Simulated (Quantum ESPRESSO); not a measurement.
# Band extrema and thermoelectric coefficients of Na3SeI (invented, antiperovskite type)

Wanted: the gap, valleys, effective masses and constant-relaxation-time transport of Na3SeI (invented, antiperovskite type).

Calculated with Quantum ESPRESSO 7.5; DFT LDA, scalar-relativistic, plane waves, GBRV ultrasoft pseudopotentials.

### 1. Set-up

It takes space group Pm-3m (No. 221, cubic). Conventional cell: a = 6.000 Å, b = 6.000 Å, c = 6.000 Å, α = 90.00°, β = 90.00°, γ = 90.00°. Nearest to I lie 12 Na at 4.24 Å. Nearest to Se lie 6 Na at 3.00 Å. Nearest to Na lie 2 Se at 3.00 Å. Farther neighbours and most contacts between anions are not listed.

### 2. A first look on a coarse mesh

A cheap first run: it tells metal from semiconductor and sets the mesh and the occupations of what follows.

The input, probe.in:

```
&control
   calculation = 'scf'
   prefix = 'x'
   outdir = './tmp'
   pseudo_dir = './pseudo'
   tprnfor = .true.
   tstress = .true.
   verbosity = 'high'
/
&system
   ibrav = 0
   nat = 5
   ntyp = 3
   ecutwfc = 45.0
   ecutrho = 270.0
   occupations = 'smearing'
   smearing = 'gaussian'
   degauss = 0.01
/
&electrons
   conv_thr = 1.0d-07
   mixing_beta = 0.7
   electron_maxstep = 100
/
ATOMIC_SPECIES
 I     126.9045  I.upf
 Se     78.9710  Se.upf
 Na     22.9898  Na.upf
CELL_PARAMETERS angstrom
     6.000000000    0.000000000    0.000000000
     0.000000000    6.000000000    0.000000000
     0.000000000    0.000000000    6.000000000
ATOMIC_POSITIONS crystal
 I      0.000000000   0.000000000   0.000000000
 Se     0.500000000   0.500000000   0.500000000
 Na     0.500000000   0.500000000   0.000000000
 Na     0.500000000   0.000000000   0.500000000
 Na     0.000000000   0.500000000   0.500000000
K_POINTS automatic
 4 4 4 0 0 0
```

Started as:

```sh
$ OMP_NUM_THREADS=1 mpirun -n 4 pw.x -nk 4 -in probe.in > probe.out
```

The program printed:

```text
Program PWSCF v.7.5

     This program is part of the open-source Quantum ESPRESSO suite
     for quantum simulation of materials; please cite
         "P. Giannozzi et al., J. Phys.:Condens. Matter 21 395502 (2009);
         "P. Giannozzi et al., J. Phys.:Condens. Matter 29 465901 (2017);
         "P. Giannozzi et al., J. Chem. Phys. 152 154105 (2020);
     in publications or presentations arising from this work. More details at

     Message from routine setup:
     using ibrav=0 with symmetry is DISCOURAGED, use correct ibrav instead

     G-vector sticks info
     --------------------
     sticks:   dense  smooth     PW     G-vecs:    dense   smooth      PW
     Sum        2757    1861    517               109127    59589    9093

     Using Slab Decomposition

     bravais-lattice index     =            0
     lattice parameter (alat)  =      11.3384  a.u.
     unit-cell volume          =    1457.6403 (a.u.)^3
     number of atoms/cell      =            5
     number of atomic types    =            3
     number of electrons       =        40.00
     number of Kohn-Sham states=           24
     kinetic-energy cutoff     =      45.0000  Ry
     charge density cutoff     =     270.0000  Ry
     scf convergence threshold =      1.0E-07
     mixing beta               =       0.7000
     number of iterations used =            8  plain     mixing
     Exchange-correlation=  SLA  PZ   NOGX NOGC
                           (   1   1   0   0   0   0   0)

     celldm(1)=  11.338357  celldm(2)=   0.000000  celldm(3)=   0.000000
     celldm(4)=   0.000000  celldm(5)=   0.000000  celldm(6)=   0.000000

     crystal axes: (cart. coord. in units of alat)
               a(1) = (   1.000000   0.000000   0.000000 )
               a(2) = (   0.000000   1.000000   0.000000 )
               a(3) = (   0.000000   0.000000   1.000000 )

     reciprocal axes: (cart. coord. in units 2 pi/alat)
               b(1) = (  1.000000  0.000000  0.000000 )
               b(2) = (  0.000000  1.000000  0.000000 )
               b(3) = (  0.000000  0.000000  1.000000 )

     PseudoPot. # 1 for I  read from file:
     ./pseudo/I.upf
     Pseudo is Ultrasoft + core correction, Zval =  7.0
     Using radial grid of  893 points,  6 beta functions with:
                l(1) =   0
                l(2) =   0
                l(3) =   1
                l(4) =   1
                l(5) =   2
                l(6) =   2
     Q(r) pseudized with  8 coefficients,  rinner =    1.500   1.500   1.500
                                                       1.500   1.500

     PseudoPot. # 2 for Se read from file:
     ./pseudo/Se.upf
     Pseudo is Ultrasoft + core correction, Zval =  6.0
     Using radial grid of  877 points,  6 beta functions with:
                l(1) =   0
                l(2) =   0
                l(3) =   1
                l(4) =   1
                l(5) =   2
                l(6) =   2
     Q(r) pseudized with  8 coefficients,  rinner =    1.300   1.300   1.300
                                                       1.300   1.300

     PseudoPot. # 3 for Na read from file:
     ./pseudo/Na.upf
     Pseudo is Ultrasoft, Zval =  9.0
     Using radial grid of  819 points,  5 beta functions with:
                l(1) =   0
                l(2) =   0
                l(3) =   1
                l(4) =   1
                l(5) =   2
     Q(r) pseudized with  8 coefficients,  rinner =    1.250   1.250   1.250
                                                       1.250   1.250

     atomic species   valence    mass     pseudopotential
     I                 7.00   126.90450     I ( 1.00)
     Se                6.00    78.97100     Se( 1.00)
     Na                9.00    22.98980     Na( 1.00)

     48 Sym. Ops., with inversion, found

                                    s                        frac. trans.

      isym =  1     identity

 cryst.   s( 1) = (     1          0          0      )
                  (     0          1          0      )
                  (     0          0          1      )

 cart.    s( 1) = (  1.0000000  0.0000000  0.0000000 )
                  (  0.0000000  1.0000000  0.0000000 )
                  (  0.0000000  0.0000000  1.0000000 )

      isym =  2     180 deg rotation - cart. axis [0,0,1]

 cryst.   s( 2) = (    -1          0          0      )
                  (     0         -1          0      )
                  (     0          0          1      )

 cart.    s( 2) = ( -1.0000000  0.0000000  0.0000000 )
                  (  0.0000000 -1.0000000  0.0000000 )
                  (  0.0000000  0.0000000  1.0000000 )

      isym =  3     180 deg rotation - cart. axis [0,1,0]

 cryst.   s( 3) = (    -1          0          0      )
                  (     0          1          0      )
                  (     0          0         -1      )

 cart.    s( 3) = ( -1.0000000  0.0000000  0.0000000 )
                  (  0.0000000  1.0000000  0.0000000 )
                  (  0.0000000  0.0000000 -1.0000000 )

      isym =  4     180 deg rotation - cart. axis [1,0,0]

 cryst.   s( 4) = (     1          0          0      )
                  (     0         -1          0      )
                  (     0          0         -1      )

 cart.    s( 4) = (  1.0000000  0.0000000  0.0000000 )
                  (  0.0000000 -1.0000000  0.0000000 )
                  (  0.0000000  0.0000000 -1.0000000 )

      isym =  5     180 deg rotation - cart. axis [1,1,0]

 cryst.   s( 5) = (     0          1          0      )
[...]
cart.    s( 5) = (  0.0000000  1.0000000  0.0000000 )
[...]
isym =  6     180 deg rotation - cart. axis [1,-1,0]

 cryst.   s( 6) = (     0         -1          0      )
[...]
cart.    s( 6) = (  0.0000000 -1.0000000  0.0000000 )
[...]
isym =  7      90 deg rotation - cart. axis [0,0,-1]

 cryst.   s( 7) = (     0         -1          0      )
[...]
cart.    s( 7) = (  0.0000000  1.0000000  0.0000000 )
[...]
isym =  8      90 deg rotation - cart. axis [0,0,1]

 cryst.   s( 8) = (     0          1          0      )
[...]
cart.    s( 8) = (  0.0000000 -1.0000000  0.0000000 )
[...]
isym =  9     180 deg rotation - cart. axis [1,0,1]

 cryst.   s( 9) = (     0          0          1      )
[...]
cart.    s( 9) = (  0.0000000  0.0000000  1.0000000 )
[...]
isym = 10     180 deg rotation - cart. axis [-1,0,1]

 cryst.   s(10) = (     0          0         -1      )
[...]
-51.1011 -51.1009 -51.1009 -23.6149 -23.6148 -23.6148 -23.6142 -23.6142
   -23.6141 -23.5427 -23.5424 -23.5424 -11.1576 -10.5758  -1.3929  -1.2044
    -1.2044  -0.8319  -0.5342  -0.5342   1.9856   3.8209   3.8721   5.8804

     occupation numbers
     1.0000   1.0000   1.0000   1.0000   1.0000   1.0000   1.0000   1.0000
     1.0000   1.0000   1.0000   1.0000   1.0000   1.0000   1.0000   1.0000
     1.0000   1.0000   1.0000   1.0000   0.0000   0.0000   0.0000   0.0000

          k = 0.0000 0.0000-0.5000 (  7464 PWs)   bands (ev):

   -51.1011 -51.1010 -51.1009 -23.6149 -23.6145 -23.6145 -23.6144 -23.6144
   -23.6141 -23.5430 -23.5425 -23.5425 -11.1518 -10.5699  -1.4914  -1.1137
    -1.1137  -1.1038  -0.6267  -0.6267   3.1051   3.3681   4.5960   4.6103

     occupation numbers
     1.0000   1.0000   1.0000   1.0000   1.0000   1.0000   1.0000   1.0000
[...]
k = 0.0000 0.2500 0.2500 (  7419 PWs)   bands (ev):

[...]
occupation numbers
[...]
k = 0.0000 0.2500-0.5000 (  7428 PWs)   bands (ev):

[...]
occupation numbers
[...]
k = 0.0000-0.5000-0.5000 (  7452 PWs)   bands (ev):

[...]
occupation numbers
[...]
k = 0.2500 0.2500 0.2500 (  7451 PWs)   bands (ev):

[...]
occupation numbers
[...]
k = 0.2500 0.2500-0.5000 (  7440 PWs)   bands (ev):

[...]
occupation numbers
[...]
k = 0.2500-0.5000-0.5000 (  7416 PWs)   bands (ev):

[...]
occupation numbers
[...]
1.0000   1.0000   1.0000   1.0000   1.0000   1.0000   1.0000   1.0000
     1.0000   1.0000   1.0000   1.0000   0.0000   0.0000   0.0000   0.0000

          k =-0.5000-0.5000-0.5000 (  7400 PWs)   bands (ev):

   -51.1010 -51.1010 -51.1010 -23.6167 -23.6167 -23.6167 -23.6122 -23.6122
   -23.6122 -23.5502 -23.5393 -23.5393 -11.1398 -10.5334  -1.3628  -1.3628
    -1.3628  -0.9982  -0.9982  -0.9982   4.6351   4.6351   4.6351   4.6384

     occupation numbers
     1.0000   1.0000   1.0000   1.0000   1.0000   1.0000   1.0000   1.0000
     1.0000   1.0000   1.0000   1.0000   1.0000   1.0000   1.0000   1.0000
     1.0000   1.0000   1.0000   1.0000   0.0000   0.0000   0.0000   0.0000

     the Fermi energy is     0.2394 ev

!    total energy              =    -393.59152120 Ry
     estimated scf accuracy    <       0.00000006 Ry
     smearing contrib. (-TS)   =      -0.00000000 Ry
     internal energy E=F+TS    =    -393.59152120 Ry

     The total energy is F=E-TS. E is the sum of the following terms:
     one-electron contribution =    -290.71663300 Ry
     hartree contribution      =     150.71446560 Ry
     xc contribution           =    -118.43953457 Ry
     ewald contribution        =    -135.14981923 Ry

     convergence has been achieved in   7 iterations

     Forces acting on atoms (cartesian axes, Ry/au):

     atom    1 type  1   force =     0.00000000    0.00000000    0.00000000
     atom    2 type  2   force =     0.00000000    0.00000000    0.00000000
     atom    3 type  3   force =     0.00000000    0.00000000    0.00000000
     atom    4 type  3   force =     0.00000000    0.00000000    0.00000000
     atom    5 type  3   force =     0.00000000    0.00000000    0.00000000
     The non-local contrib.  to forces
     atom    1 type  1   force =     0.00000000    0.00000000    0.00000000
     atom    2 type  2   force =     0.00000000    0.00000000    0.00000000
     atom    3 type  3   force =     0.00000000    0.00000000    0.00000000
     atom    4 type  3   force =     0.00000000    0.00000000    0.00000000
     atom    5 type  3   force =     0.00000000    0.00000000    0.00000000
     The ionic contribution  to forces
     atom    1 type  1   force =    -0.00000000   -0.00000000   -0.00000000
     atom    2 type  2   force =     0.00000000    0.00000000    0.00000000
     atom    3 type  3   force =     0.00000000    0.00000000   -0.00000000
     atom    4 type  3   force =     0.00000000   -0.00000000    0.00000000
     atom    5 type  3   force =    -0.00000000    0.00000000    0.00000000
     The local contribution  to forces
     atom    1 type  1   force =     0.00000000   -0.00000000   -0.00000000
[...]
The core correction contribution to forces
[...]
The Hubbard contrib.    to forces
[...]
atom    3 type  3   force =     0.00000000    0.00000000    0.00000000
     atom    4 type  3   force =     0.00000000    0.00000000    0.00000000
     atom    5 type  3   force =     0.00000000    0.00000000    0.00000000
     The SCF correction term to forces
     atom    1 type  1   force =    -0.00000000    0.00000000    0.00000000
     atom    2 type  2   force =     0.00000000   -0.00000000   -0.00000000
     atom    3 type  3   force =    -0.00000000    0.00000000   -0.00000000
     atom    4 type  3   force =    -0.00000000   -0.00000000   -0.00000000
     atom    5 type  3   force =     0.00000000    0.00000000   -0.00000000

     Total force =     0.000000     Total SCF correction =     0.000000

     Computing stress (Cartesian axis) and pressure

          total   stress  (Ry/bohr**3)                   (kbar)     P=      -32.96
  -0.00022405   0.00000000   0.00000000          -32.96        0.00        0.00
   0.00000000  -0.00022405   0.00000000            0.00      -32.96        0.00
   0.00000000   0.00000000  -0.00022405            0.00        0.00      -32.96

     kinetic stress (kbar)   4274.52      0.00      0.00
                                0.00   4274.52      0.00
                                0.00      0.00   4274.52

     local   stress (kbar)   7861.71     -0.00     -0.00
                               -0.00   7861.71     -0.00
                               -0.00     -0.00   7861.71

     nonloc. stress (kbar) -10872.39      0.00      0.00
                                0.00 -10872.39      0.00
                                0.00      0.00 -10872.39

     hartree stress (kbar)   5070.04     -0.00     -0.00
                               -0.00   5070.04     -0.00
                               -0.00     -0.00   5070.04

     exc-cor stress (kbar)   5034.45      0.00      0.00
                                0.00   5034.45      0.00
                                0.00      0.00   5034.45

     corecor stress (kbar)  -6854.86      0.00      0.00
                                0.00  -6854.86      0.00
                                0.00      0.00  -6854.86

     ewald   stress (kbar)  -4546.44     -0.00     -0.00
                               -0.00  -4546.44     -0.00
                               -0.00     -0.00  -4546.44

     hubbard stress (kbar)      0.00      0.00      0.00
                                0.00      0.00      0.00
                                0.00      0.00      0.00

     DFT-D   stress (kbar)      0.00      0.00      0.00
[...]
XDM     stress (kbar)      0.00      0.00      0.00
[...]
dft-nl  stress (kbar)      0.00      0.00      0.00
                                0.00      0.00      0.00
                                0.00      0.00      0.00

     TS-vdW  stress (kbar)      0.00      0.00      0.00
                                0.00      0.00      0.00
                                0.00      0.00      0.00

     MDB     stress (kbar)      0.00      0.00      0.00
                                0.00      0.00      0.00
                                0.00      0.00      0.00

     3D-RISM stress (kbar)      0.00      0.00      0.00
                                0.00      0.00      0.00
                                0.00      0.00      0.00

     Writing all to output data dir ./tmp/x.save/ :
     XML data file, charge density, pseudopotentials, collected wavefunctions

   JOB DONE.
```

Elapsed: 12 s, on 4 MPI ranks of Arm Neoverse V2, shared host; peak memory 0.2 GiB.

This step gave:

```yaml
free_energy: -5355.0855 eV
energy_per_atom: -1071.0171 eV
volume_per_atom: 43.20 Å³
pressure: -3.296 GPa
gap_on_the_ground_state_mesh: 1.745 eV
```

The cell starts stretched (-3.3 GPa), and the mesh shows a gap of 1.74 eV.

(Continued in part 2 of 6.)

[Launcher and loader lines and one remark on files are left out of these logs.]

[Logs are printed without paths, hosts, clocks, repeated set-up lines and the standing remarks that a program may print on its own settings, such as how far it seeks lower states.]

[Hosts, paths, dates, database ids (printed as entryN), source tags and the programs' standing remarks are cut or masked in the printed files.]
